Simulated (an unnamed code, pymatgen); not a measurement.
**From a powder pattern to the unit cell**

The list is the powder pattern of one crystalline phase, taken with neutrons of λ = 1.5402 Å. It contains Tl and Ba.

Calculated pattern (pymatgen): kinematic powder neutron diffraction, constant wavelength, bound coherent scattering lengths of natural elements, Lorentz factor 1/(sin² θ cos θ), nuclear scattering alone, no thermal factor. Listed are lines of intensity 1 or more between 5° and 80°.

| 2θ (°) | d (Å) | I |
| --- | --- | --- |
| 18.273 | 4.8498 | 6.2 |
| 30.058 | 2.9699 | 100.0 |
| 35.403 | 2.5327 | 5.3 |
| 43.026 | 2.1000 | 25.9 |
| 47.108 | 1.9271 | 3.2 |
| 53.376 | 1.7147 | 72.1 |
| 56.898 | 1.6166 | 3.1 |
| 62.478 | 1.4849 | 28.2 |
| 65.691 | 1.4199 | 3.8 |
| 70.876 | 1.3282 | 47.4 |
| 73.908 | 1.2810 | 1.6 |
| 78.864 | 1.2124 | 13.9 |

Q: What are the crystal system, the lattice parameters and the possible space groups?

Take 1/d² = (2 sin θ/λ)² for each line. The values are whole multiples N of one number, 0.014172 Å⁻², so the metric is cubic with N = h² + k² + l².

```
2θ (°)  1/d² (Å⁻²)   N       hkl  a = d√N (Å)
18.273     0.04251   3       111       8.4003
30.058     0.11338   8       220       8.3999
35.403     0.15589  11       311       8.4001
43.026     0.22675  16       400       8.4000
47.108     0.26927  19       331       8.4001
53.376     0.34014  24       422       8.4000
56.898     0.38265  27  511, 333       8.4000
62.478     0.45351  32       440       8.4001
65.691     0.49603  35       531       8.4000
70.876     0.56688  40       620       8.4001
73.908     0.60940  43       533       8.4000
78.864     0.68026  48       444       8.4001
```

Cell: a = 8.4000 Å; volume 592.7 Å³.

All indices obey h, k, l all odd or all even, so the lattice is face-centred (F). Further conditions: 0kl: k+l=4n (conditions on zones mark glide planes, those on rows screw axes). Absences alone leave Fd-3 and Fd-3m; intensities must choose among them.

The lines alone don't give the cell's content. In the model, 8 formula units of BaTl fill the cell, 37.0 Å³ a site, density 7.66 g/cm³.

The structure behind the pattern is BaTl in Fd-3m (no. 227, origin choice 1):

| site | atom | x | y | z |
| --- | --- | --- | --- | --- |
| 8b | Tl | 1/4 | 3/4 | 1/4 |
| 8a | Ba | 1/4 | 1/4 | 1/4 |

A made-up structure: cell and coordinates come from a r2SCAN relaxation of a made-up starting structure.

Measured cost of the runs behind these results (BaTl), all on 4 threads of Intel Xeon Platinum 8559C (Emerald Rapids), shared host:

| program | run | level | atoms | k-mesh | cutoff | wall time |
| --- | --- | --- | --- | --- | --- | --- |
| pymatgen | neutron powder pattern | – | – | – | – | 1.1 s |
| unnamed code | cell relaxation | r2SCAN | 4 | 6×6×6 | 500 eV | 7.1 s |

[Logs are printed without paths, hosts, clocks, repeated set-up lines and the standing remarks that a program may print on its own settings, such as how far it seeks lower states.]

[A formula made up here can match a known compound.]
